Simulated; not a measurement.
Records of electronic-structure calculations.

### 1T-MnSeTe monolayer in a perpendicular field

The cell holds 3 atoms: 1 Te, 1 Mn and 1 Se. Its edges and angles: a = 3.547 Å, b = 3.547 Å, c = 21.028 Å, α = 90.0°, β = 90.0°, γ = 120.0°. Vacuum lies along c.

```xyz
3
Lattice="3.5475 0.0000 0.0000 -1.7737 3.0722 0.0000 0.0000 0.0000 21.0276" Properties=species:S:1:pos:R:3
Te    1.7737    1.0241    9.0000
Mn    0.0000    0.0000   10.6941
Se    0.0000    2.0481   12.0276
```

```yaml
method: plane-wave DFT, LDA+U, built-in PAW (set soft_1); PAW set soft_1 (and 2 further levels or steps)
program: unnamed code
settings_of_one_run: cutoff 420 eV, 18×18×1 k-mesh, smearing width 0.05 eV, collinear spin, 1 layers, stack 1T-MnSeTe monolayer, PAW set soft 1, Hubbard terms Mn d U_eff 2 eV, starting moments -0.15 3.26 -0.1 μB
cost: 9 runs, 8.2 min in all on 4 threads of Arm Neoverse V1, shared host (the runs of this entry)
notes: The run is spin-polarised, with a total moment of 3.15 μB a cell (absolute 3.91). The program’s warnings: filled band counts differ across k points, stability check not made and xc potential rough in thin density. There is no gap over 0.03 eV, with or without the field. Spin-orbit coupling is left out, which matters for the bands of elements this heavy.
gap_without_field: none
work_function_upper_face: 5.43 eV
step_between_the_vacuum_levels: 0.662 eV
equivalent_conductor_thickness_atoms_held: 5.57 Å
```

The induced dipole equals that of a perfect conductor 5.57 Å thick, while the outer atoms lie 3.03 Å apart. The two faces differ: the vacuum level above lies 0.66 eV higher than the one below.

[Logs are printed without paths, hosts, clocks, repeated set-up lines and the standing remarks that a program may print on its own settings, such as how far it seeks lower states.]

[Hosts, paths, dates, database ids (printed as entryN), source tags and the programs' standing remarks are cut or masked in the printed files.]

[Maps of the electrostatic potential energy from the program leave out the sawtooth potential of an applied field or a dipole correction, so their vacuum need not be flat; planar profiles and work functions include it.]
